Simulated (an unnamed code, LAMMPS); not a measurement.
# Glassy 50SiO2-21ZnO-29CaO (mol %) (140 atoms): a short ab initio trajectory, part 2 of 2

How do the atoms of glassy 50SiO2-21ZnO-29CaO (mol %) (140 atoms) move, and what local order do they keep?

unnamed code; Kohn-Sham DFT, PBE, PAW (set soft_2), plane waves.

The cell: 28 Si, 12 Zn, 16 Ca and 84 O. The quench rate of 25 K/ps far exceeds what a furnace or splat quench reaches. The starting topology of bonds comes from the classical model. Sampling is at Γ alone, for a cell whose shortest periodic width is 13 Å.

So far. Step 3 (Dynamics started at 600 K): Over the second half of 75 fs the temperature averages 476 K, rising from about 459 to 515 K (means over the first and last quarter of that half). The conserved energy stays within 0.073 meV/atom, peak to peak. From first frame to last Zn has the largest mean square displacement, 0.083 Å² at the end; the farthest move is 0.58 Å. The mean temperature of 476 K lies well off the 600 K of the input, so the thermostat hasn't yet brought the run to equilibrium.

## 4. Local order late in the run

The g(r) is a mean over the second half; what follows it is taken at the last frame.

Density 3.01 g/cm³, 14.01 Å³ an atom.

Mean of 14 frames. g(r), total and by pair (bins of 0.2 Å):

| r (Å) | total | O-O | O-Si | O-Ca | O-Zn | Si-Si | Si-Ca |
| --- | --- | --- | --- | --- | --- | --- | --- |
| 1.50 | 0.77 | 0.00 | 3.21 | 0.00 | 0.00 | 0.00 | 0.00 |
| 1.70 | 2.52 | 0.00 | 10.49 | 0.00 | 0.07 | 0.00 | 0.00 |
| 1.90 | 0.62 | 0.00 | 0.09 | 0.00 | 5.82 | 0.00 | 0.00 |
| 2.10 | 0.42 | 0.00 | 0.00 | 1.11 | 2.65 | 0.00 | 0.00 |
| 2.30 | 0.56 | 0.00 | 0.00 | 3.77 | 0.40 | 0.00 | 0.00 |
| 2.50 | 0.93 | 1.44 | 0.00 | 2.71 | 0.37 | 0.00 | 0.00 |
| 2.70 | 1.35 | 3.35 | 0.02 | 0.73 | 0.25 | 0.00 | 0.00 |
| 2.90 | 0.70 | 1.20 | 0.11 | 0.36 | 0.27 | 0.96 | 1.14 |
| 3.10 | 0.93 | 0.97 | 0.16 | 0.76 | 0.49 | 3.46 | 1.32 |
| 3.30 | 0.94 | 0.99 | 0.37 | 0.45 | 0.96 | 1.45 | 2.73 |
| 3.50 | 1.05 | 1.15 | 0.84 | 0.45 | 1.00 | 0.02 | 3.14 |
| 3.70 | 0.96 | 0.77 | 1.28 | 0.74 | 0.78 | 0.00 | 2.46 |
| 3.90 | 1.03 | 0.65 | 1.54 | 1.19 | 1.41 | 0.27 | 1.10 |
| 4.10 | 1.06 | 0.56 | 1.82 | 1.05 | 1.24 | 1.10 | 0.73 |
| 4.30 | 1.10 | 0.71 | 1.65 | 1.27 | 1.59 | 0.52 | 0.54 |
| 4.50 | 1.08 | 0.92 | 1.09 | 1.50 | 1.43 | 0.69 | 0.80 |
| 4.70 | 1.04 | 1.04 | 1.03 | 1.28 | 1.00 | 1.42 | 0.67 |
| 4.90 | 1.06 | 1.21 | 0.89 | 1.32 | 0.85 | 1.48 | 0.78 |
| 5.10 | 1.03 | 1.35 | 0.68 | 1.05 | 0.78 | 1.28 | 0.69 |
| 5.30 | 0.93 | 1.23 | 0.61 | 0.83 | 0.84 | 1.37 | 0.57 |
| 5.50 | 0.93 | 1.14 | 0.74 | 0.75 | 0.73 | 1.12 | 0.76 |
| 5.70 | 0.93 | 0.96 | 0.97 | 0.83 | 0.71 | 1.33 | 1.03 |
| 5.90 | 0.98 | 0.98 | 1.08 | 0.78 | 0.84 | 0.94 | 1.20 |
| 6.10 | 0.97 | 0.88 | 1.06 | 0.85 | 1.00 | 0.90 | 1.56 |

Bonds by pair of elements; cutoffs follow the first minimum of g(r), held within bounds set by covalent radii, and pairs that aren't listed don't count as bonded:

```
pair A-B  cutoff (Å)  bonds  mean length (Å)  spread (Å)  shortest (Å)  B about A  A about B
    O-Si        2.16    112             1.64       0.057          1.54       1.33          4
    O-Ca        2.83     82             2.41       0.163          2.08      0.976       5.12
    O-Zn        2.38     45             1.99       0.112          1.72      0.536       3.75
```

How many atoms have how many bonded neighbours:

```csv
element,mean,2,3,4,5,6
Ca,5.12,0,0,3,8,5
O,2.85,21,55,8,0,0
Si,4,0,0,28,0,0
Zn,3.75,0,3,9,0,0
```

Bond angles (no mean is given where the spread exceeds 20°):

```csv
angle,count,mean (°),spread (°)
O-Ca-O,173,-,-
O-Si-O,168,109,7.2
Ca-O-Si,91,115,17.2
O-Zn-O,63,110,14.9
Si-O-Zn,46,121,14.1
```

Oxygen atoms by the number of network formers (Si, P, Ge, B, Al, As, Ga) bound to them:

| network formers bound to O | O atoms | per cent |
| --- | --- | --- |
| 0 | 1 | 1.2 |
| 1 | 54 | 64.3 |
| 2 | 29 | 34.5 |

Network units: each former by its oxygen neighbours and how many of them bridge to another former:

| former | O neighbours | bridging O | atoms |
| --- | --- | --- | --- |
| Si | 4 | 1 | 9 |
| Si | 4 | 2 | 9 |
| Si | 4 | 3 | 9 |
| Si | 4 | 4 | 1 |

Bond length by coordination (bonds to H left out):

```
element  coordination  atoms  mean bond length (Å)
     Ca             4      3                  2.33
     Ca             5      8                   2.4
     Ca             6      5                  2.45
      O             2     21                  1.67
      O             3     55                     2
      O             4      8                  2.21
     Zn             3      3                  1.92
     Zn             4      9                  2.01
```

Rings of the network by King's shortest-path rule, up to 12 atoms, one path for each pair of neighbours; H, halogens, alkali and alkaline-earth atoms are left out, and the last column divides by all other atoms, bonded or not:

```csv
ring size (atoms),rings,per network atom
4,1,0.008
6,3,0.024
8,9,0.073
10,12,0.097
12,20,0.161
```

For some of the pairs, g(r) has its first main peak near 2.7 Å (O-O), 1.6 Å (O-Si), 2.3 Å (O-Ca), 2.0 Å (O-Zn) and 3.1 Å (Si-Si). By these cutoffs 50 % of Ca atoms have 5, 65 % of O atoms have 3, all Si atoms have 4 and 75 % of Zn atoms have 4 bonded neighbours. Counting bonds to Si alone, not to Zn, 34 % of the oxygens join two of these atoms and 64 % one; 1 % join none. Rings of 12 atoms are the most common (44 % of those counted); sizes run from 4 to 12, where the search stops.

## 5. Single point at the last frame

The last frame is solved once more, with the analyses that the dynamics left out.

Input file input.yaml:

```yaml
crystal:
  lattice:
    - [12.51625, 0.0, 0.0]
    - [0.0, 12.51625, 0.0]
    - [0.0, 0.0, 12.51625]
  atoms:
    - { symbol: Si, position: [0.53495, 0.28767, 0.44973] }
    - { symbol: Si, position: [0.49805, 0.58609, 0.10906] }
    - { symbol: Si, position: [0.1368, 0.70914, 0.23047] }
    - { symbol: Si, position: [0.93108, 0.43594, 0.94954] }
    - { symbol: Si, position: [0.12051, 0.16208, 0.1539] }
    - { symbol: Si, position: [0.19961, 0.1709, 0.39201] }
    - { symbol: Si, position: [0.00314, 0.99719, 0.75344] }
    - { symbol: Si, position: [0.97818, 0.2183, 0.50385] }
    - { symbol: Si, position: [0.4915, 0.90415, 0.39424] }
    - { symbol: Si, position: [0.74654, 0.14333, 0.46434] }
    - { symbol: Si, position: [0.46377, 0.5053, 0.50669] }
    - { symbol: Si, position: [0.37335, 0.55347, 0.7378] }
    - { symbol: Si, position: [0.67955, 0.23638, 0.10203] }
    - { symbol: Si, position: [0.75761, 0.42189, 0.75738] }
    - { symbol: Si, position: [0.94169, 0.66329, 0.05608] }
    - { symbol: Si, position: [0.45034, 0.89565, 0.01364] }
    - { symbol: Si, position: [0.02012, 0.44964, 0.40429] }
    - { symbol: Si, position: [0.79794, 0.95026, 0.30904] }
    - { symbol: Si, position: [0.27728, 0.80561, 0.49] }
    - { symbol: Si, position: [0.61086, 0.68405, 0.42834] }
    - { symbol: Si, position: [0.24405, 0.39154, 0.4754] }
    - { symbol: Si, position: [0.0512, 0.79337, 0.88981] }
    - { symbol: Si, position: [0.898, 0.10415, 0.15611] }
    - { symbol: Si, position: [0.13107, 0.62366, 0.70851] }
    - { symbol: Si, position: [0.74894, 0.74002, 0.63553] }
    - { symbol: Si, position: [0.56184, 0.06321, 0.83326] }
    - { symbol: Si, position: [0.23264, 0.12602, 0.80375] }
    - { symbol: Si, position: [0.36509, 0.44214, 0.96332] }
    - { symbol: Zn, position: [0.83434, 0.1689, 0.70564] }
    - { symbol: Zn, position: [0.50075, 0.34205, 0.20315] }
    - { symbol: Zn, position: [0.12126, 0.63844, 0.4707] }
    - { symbol: Zn, position: [0.91555, 0.56778, 0.62777] }
    [... 102 atom lines left out ...]
    - { symbol: O, position: [0.24039, 0.45129, 0.99078] }
    - { symbol: O, position: [0.79836, 0.46658, 0.64688] }
    - { symbol: O, position: [0.32989, 0.85099, 0.60304] }
    - { symbol: O, position: [0.18508, 0.2545, 0.09279] }
    - { symbol: O, position: [0.69667, 0.25623, 0.9771] }
    - { symbol: O, position: [0.70912, 0.92275, 0.2232] }
kpoints:
  mp_grid: { grid: [1, 1, 1] }
hamiltonian:
  xc: pbe
scf:
  occupations: { method: fixed }
output:
  forces: true
  stress: true
  populations: intrinsic
  dos:
    method: { smearing: { sigma: 0.08 } }
    de: 0.1
    projected: { site_lists: { Ca: [Ca], O: [O], Si: [Si], Zn: [Zn] } }
  eigenvalues: true
  write_density: true
  write_potential: true
  volumetric_format: npy
  elf: true
```

Run with:

```sh
$ dft run input.yaml --threads 4 --pin off --max-ram 8192MiB --backend cpu --events-out ev --progress --plain --runs-dir out
```

Numbers of over 12 decimals in the logs are rounded to 6 here.

Output:

```text
[...]
Crystal: 140 atoms, lattice volume = 1960.752 Å³
Basis set: ecut = 420 eV, 38401 PW (Γ), exchange–correlation on 180×180×180 points (8 copies of the dense FFT grid, shifted against one another)
Bands: 600, of which v1, the nominal top of the filled ones, is band 460 counted from 1 (459 counted from 0)
Symmetry: 1 space group operations
[...]
k-points: 1
[...]
SCF iter   1: F=—  HF=-134512.541135 eV  |F-HF|=—  |Δ(HF+E_count)|=         —  Δρ=2.05e-3  dr2=1.05e-1  ethr=1.77e-3  ⟨swp⟩=6.0  Hψ=2166  notcnv=0  defer=138
[...]
SCF iter  10: F=-134512.566115 eV  HF=-134512.566115 eV  |F-HF|=4.90e-8  |Δ(HF+E_count)|=   1.57e-7  Δρ=2.34e-6  dr2=8.82e-8  ethr=1.09e-11  ⟨swp⟩=22.0  Hψ=6007  notcnv=0
SCF 1 converged in 10 iterations: F = -134512.566115 eV  dr2 = 8.82e-8
[...]
SCF converged after 10 iterations
Free energy (F): -134512.566115 eV
[...]
Internal energy: -134512.566115 eV  (E = F + TS)
E sigma→0 (E₀):  -134512.566115 eV
Fermi energy:    4.520998 eV
[...]
--- Forces (eV/Å), atoms counted from 1 ---
  atom   1  Si     1.97665405     0.53853871    -1.17112823
  atom   2  Si    -0.79356408     0.11267075    -0.82230804
  atom   3  Si    -1.08350436    -2.71814763    -2.00449878
  atom   4  Si    -2.24926566     1.14684885     0.21896317
  atom   5  Si     0.34156955    -0.23133016     1.31511786
  atom   6  Si    -2.09832697    -0.43587257     3.11837647
  atom   7  Si     2.52573471    -1.14647865    -1.18358882
  atom   8  Si    -0.34489225     1.79381858     1.60554306
  atom   9  Si    -2.84166971     1.84930113     0.32339772
  atom  10  Si    -0.90257109     1.19427102     1.99900249
  atom  11  Si    -0.70279820    -1.06501297    -0.14286575
  atom  12  Si     2.87101783     0.37184282     2.53771488
  atom  13  Si    -1.33006873     0.39063510     2.33372762
  atom  14  Si     3.27705762    -0.53490616     1.81509158
[...]
atom 139  O      1.06798932    -0.85885383    -0.99999067
  atom 140  O     -0.66454886    -0.55951312    -0.61283532
  max |Σ_I F_I| component: 1.34e-4 eV/Å
--- Stress (GPa, compression-positive) ---
        2.032287       0.932009      -0.178923
        0.932009       2.298682       0.287271
       -0.178922       0.287270       1.456841
  P = ⅓ Tr σ = 1.9293 GPa (19.293 kbar)
--- Band table (eV) ---
[...]
--- intrinsic populations: 140 sites ---
  site symbol       q [e]
     0     Si      2.3685
     1     Si      2.5354
     2     Si      2.4259
[...]
139      O      7.1564
  spilling = 0.000000 (of n_electrons = 920.000000)
```

Elapsed: 61 s, on 4 threads of Arm Neoverse V2, shared host; peak memory 3.2 GiB; 3.9 min of CPU time.

Numbers from this run:

| Quantity | Value |
| --- | --- |
| free energy | -134512.5661 eV |
| free energy per atom | -960.8040 eV/atom |
| SCF cycles | 10 |
| pressure | 1.929 GPa |
| r.m.s. force component | 1.094 eV/Å |
| longest force | 4.311 eV/Å |
| Fermi energy | 4.521 eV |
| gap (highest filled to lowest empty level) | 3.03 eV |

Neighbours are counted within 2.16 Å (O-Si), 2.83 Å (O-Ca), 2.38 Å (O-Zn), the cutoffs taken from the dynamics.

Length of the force by element and coordination:

```
element  coordination  atoms  mean length of the force (eV/Å)  spread  least  most
     Ca           all     16                            0.723   0.321  0.259  1.38
     Ca             4      3                            0.614   0.348  0.259  1.09
     Ca             5      8                            0.730   0.323  0.405  1.38
     Ca             6      5                            0.776   0.282  0.411  1.12
      O           all     84                             1.49   0.853  0.465  4.31
      O             2     21                             1.73    0.91  0.513  3.51
      O             3     55                             1.43   0.860  0.465  4.31
      O             4      8                             1.24   0.374  0.481  1.57
     Si           all     28                             2.66   0.916   1.15  4.30
     Zn           all     12                             1.13   0.825  0.118  3.44
     Zn             3      3                             2.07    1.04  0.910  3.44
     Zn             4      9                            0.820   0.392  0.118  1.47
```

Intrinsic-atomic-orbital charges by element and coordination:

```
element  coordination  atoms  mean charge (e)  spread  least    most
     Ca           all     16             1.76   0.014   1.73    1.78
     Ca             4      3             1.77  0.0038   1.76    1.77
     Ca             5      8             1.75  0.0165   1.73    1.78
     Ca             6      5             1.76  0.0096   1.74    1.77
      O           all     84            -1.08   0.124  -1.54  -0.887
      O             2     21           -0.948  0.0726  -1.14  -0.887
      O             3     55            -1.12   0.104  -1.54   -0.92
      O             4      8            -1.17  0.0763  -1.30   -1.01
     Si           all     28             1.62  0.0595   1.46    1.71
     Zn           all     12             1.47  0.0136   1.44    1.49
     Zn             3      3             1.48  0.0084   1.47    1.48
     Zn             4      9             1.47  0.0142   1.44    1.49
```

States in the cell by windows of 1 eV, zero at the Fermi level; the larger projections on atomic orbitals stand beside the total:

```
from (eV)  to (eV)  total   O p  Zn d  Si p
      -14      -11    0.0   0.0   0.0   0.0
      -11      -10    2.0   1.3   0.0   0.1
      -10       -9    5.8   3.9   0.0   0.4
       -9       -8   12.0   8.1   0.1   0.9
       -8       -7   19.6  13.3   0.8   2.0
       -7       -6   29.8  18.8   4.9   3.1
       -6       -5   83.9  34.7  40.2   4.6
       -5       -4  105.1  48.9  44.4   5.1
       -4       -3   92.8  67.1  13.8   4.9
       -3       -2  101.9  87.1   6.4   2.8
       -2       -1  105.8  94.8   5.2   1.7
       -1        0   63.9  58.2   3.2   0.5
        0        1    1.4   1.3   0.0   0.0
        1        2    0.0   0.0   0.0   0.0
        2        3    0.6   0.0   0.0   0.0
        3        4    1.9   0.1   0.0   0.0
        4        5   15.7   2.0   0.1   0.9
```

The curve was stored every 0.100 eV, coarse against its broadening of 0.08 eV, so these counts are rough.

With fixed occupations the program's Fermi level is the highest filled level; weight inside the gap is the broadening of levels at its edges.

Between -26 and -14 eV lie 264 more states.

The levels nearest the highest filled one (over half full), pooled over k-points and spins:

| level less the highest filled one (eV) | occupation |
| --- | --- |
| -0.339 | 2 |
| -0.288 | 2 |
| -0.226 | 2 |
| -0.110 | 2 |
| -0.0503 | 2 |
| 0 | 2 |
| 3.03 | 0 |
| 4.04 | 0 |
| 4.21 | 0 |
| 4.29 | 0 |
| 4.37 | 0 |
| 4.50 | 0 |

Valence density in the ab plane at fractional z = 0.464, with atoms of Si and Zn and Ca and O within 0.2 Å of it. It is the smooth field of the valence electrons, not physical close to the nuclei.

Ten steps, logarithmic in the rise over the least value, from '0' (0 e/Å³) to '9' (28 e/Å³), each cell a mean:
```
00000000000000013454100000000000000
00001221100000012332100000000000000
21014664211111111111000000000000122
42124664311222110011100000000000134
32012332211121100011110000000000123
10000011222110000001111100000000001
00011111355310000001112221000000000
00246422466420001222112221000000000
01379732244210014664211110000000000
11246421011000024664210000000001333
21112210000001112332000000000013565
21124542101333211111100000010012454
11135653113565321233321002443101222
21123432113454311246641014665300012
54211111001221100235531013554200134
65200011211000000122211001221000146
43100012221000001101123331000000124
21100011110000011211235653101222112
12321111100000011211124553112465321
24664211121100011100011221113565321
24664212454311211000000110012332111
01221012566422321000000011111000000
00000001354211211110000012210000000
00000000111000012332100001100000000
```
Columns run along a (12.5 Å), rows up along b (12.5 Å). Atoms in or near the plane, at fractional coordinates: Si at (0.53, 0.29), Si at (0.75, 0.14), Si at (0.24, 0.39), Zn at (0.12, 0.64), Ca at (0.77, 0.42), O at (0.27, 0.10), O at (0.16, 0.86), O at (0.51, 0.62), O at (0.00, 0.35), O at (0.95, 0.54), O at (0.08, 0.16).

ELF in the ab plane at fractional z = 0.464, with atoms of Si and Zn and Ca and O within 0.2 Å of it. It is the smooth field of the valence electrons, not physical close to the nuclei.

Ten even steps from '0' (0.00) to '9' (0.85), each cell a mean:
```
00012321000000148999730011110000000
10047887410111137997410000000110001
73169879732455323442100000001320158
96169779823777531234431000002430389
84037887411465410256641000001210279
20001122466421100135532231000000023
00111114889851001112125774200000000
01110115977972037886215774200000000
11100013899951179889623442100002343
51110011244210179779621110000047998
83113442000233237986200000000179878
83268997215898731232210001331058989
42488688338968962588885017998314666
53358897239989843797897149999810124
99512442114776411588984028999701589
69720134432211001368631212454102797
98510157763100022111257896100111379
53210136642000134421599798314786335
37876222210000135642488898338979841
89779623565311113321136774149968952
79889526988831111100001221226888632
58996127856941111100000123322233201
13431026999831112454200145652100000
00000001465310126899610135542000000
```
Columns run along a (12.5 Å), rows up along b (12.5 Å). Atoms in or near the plane, at fractional coordinates: Si at (0.53, 0.29), Si at (0.75, 0.14), Si at (0.24, 0.39), Zn at (0.12, 0.64), Ca at (0.77, 0.42), O at (0.27, 0.10), O at (0.16, 0.86), O at (0.51, 0.62), O at (0.00, 0.35), O at (0.95, 0.54), O at (0.08, 0.16).

Mean intrinsic-atomic-orbital charges: Ca +1.76, O -1.08, Si +1.62, Zn +1.47 e.

A closer look about O82, which has 4 bonded neighbours where the commonest count for O is 3: 13 atoms, nearest first, numbered in the order of the input, with positions taken from that point.

| atom | x | y | z | distance (Å) | bonds | intrinsic-atomic-orbital charge (e) | Fx | Fy | Fz (eV/Å) |
| --- | --- | --- | --- | --- | --- | --- | --- | --- | --- |
| O82 | 0.00 | 0.00 | 0.00 | 0.00 | 4 | -1.14 | -0.79 | 1.20 | 0.54 |
| Si17 | 0.92 | -1.17 | -0.56 | 1.59 | 4 | 1.57 | 1.56 | -0.44 | -0.27 |
| Zn32 | -0.39 | 0.31 | 2.24 | 2.29 | 4 | 1.47 | -0.01 | 0.51 | -0.12 |
| Zn31 | 2.18 | 1.19 | 0.27 | 2.50 | 4 | 1.47 | 0.79 | 0.28 | -0.66 |
| O80 | 0.64 | -2.45 | 0.36 | 2.55 | 2 | -0.95 | -0.87 | -1.38 | 1.38 |
| Ca43 | -0.92 | 1.65 | -1.75 | 2.58 | 5 | 1.73 | 0.13 | -0.02 | 0.42 |
| O125 | 2.54 | -0.82 | -0.06 | 2.67 | 3 | -0.96 | -0.68 | 0.76 | 0.25 |
| Ca47 | -2.22 | -1.54 | 0.04 | 2.70 | 5 | 1.77 | -0.40 | -0.02 | 0.57 |
| O104 | 1.46 | 1.94 | -1.45 | 2.83 | 3 | -1.13 | -0.69 | 0.02 | 2.22 |
| O66 | -1.57 | -1.39 | -1.93 | 2.85 | 3 | -1.54 | -0.12 | 0.52 | 0.49 |
| O69 | 1.22 | -1.60 | -2.06 | 2.88 | 3 | -1.16 | -0.43 | -0.12 | -1.58 |
| O76 | -0.97 | 2.20 | 2.03 | 3.15 | 3 | -1.15 | 3.17 | -1.59 | -0.79 |
| O136 | -1.86 | -0.96 | 2.48 | 3.24 | 3 | -1.14 | 0.46 | 0.96 | -2.32 |

The column of bonds counts only the pairs O-Si within 2.16 Å, O-Ca within 2.83 Å, O-Zn within 2.38 Å; other neighbours, such as metal atoms beside each other in a compound, aren't counted, and periodic images can show an atom twice.

## 6. Outcome

* mean temperature, second half: 475.8 K
* temperature swing, second half: 26.74 K
* mean pressure, second half: 1.268 GPa
* slope of the conserved energy against time, by least squares: 0.1669 meV/atom/ps
* free energy per atom: -960.8040 eV/atom
* pressure: 1.929 GPa
* r.m.s. force component: 1.094 eV/Å
* gap (highest filled to lowest empty level): 3.03 eV
* wall time of the 2 DFT runs: 27 min

Over the second half of 75 fs the temperature averages 476 K, rising from about 459 to 515 K (means over the first and last quarter of that half). The conserved energy stays within 0.073 meV/atom, peak to peak. The mean temperature of 476 K lies well off the 600 K of the input, so the thermostat hasn't yet brought the run to equilibrium. The count of bonds goes from 241 in the first frame to 239 in the last, by one set of cutoffs: 6 pairs passed out of them and 4 came within. The run spans 0.07 ps, too short for its means to be equilibrium values. By these cutoffs 50 % of Ca atoms have 5, 65 % of O atoms have 3, all Si atoms have 4 and 75 % of Zn atoms have 4 bonded neighbours. Counting bonds to Si alone, not to Zn, 34 % of the oxygens join two of these atoms and 64 % one; 1 % join none.

The highest filled and lowest empty levels differ by 3.03 eV (at Γ alone); a semilocal functional tends to put such gaps too low. In a disordered cell it changes from sample to sample, and tail or defect levels can set it.

What to keep in mind: The starting topology of bonds comes from the classical model; in DFT 6 of its 241 bonded pairs passed out of the cutoffs and 4 came within them. The pressure of 1.9 GPa is that of one thermal frame at a volume set beforehand, without the kinetic term.

[Logs are printed without paths, hosts, clocks, repeated set-up lines and the standing remarks that a program may print on its own settings, such as how far it seeks lower states.]

[Hosts, paths, dates, database ids (printed as entryN), source tags and the programs' standing remarks are cut or masked in the printed files.]
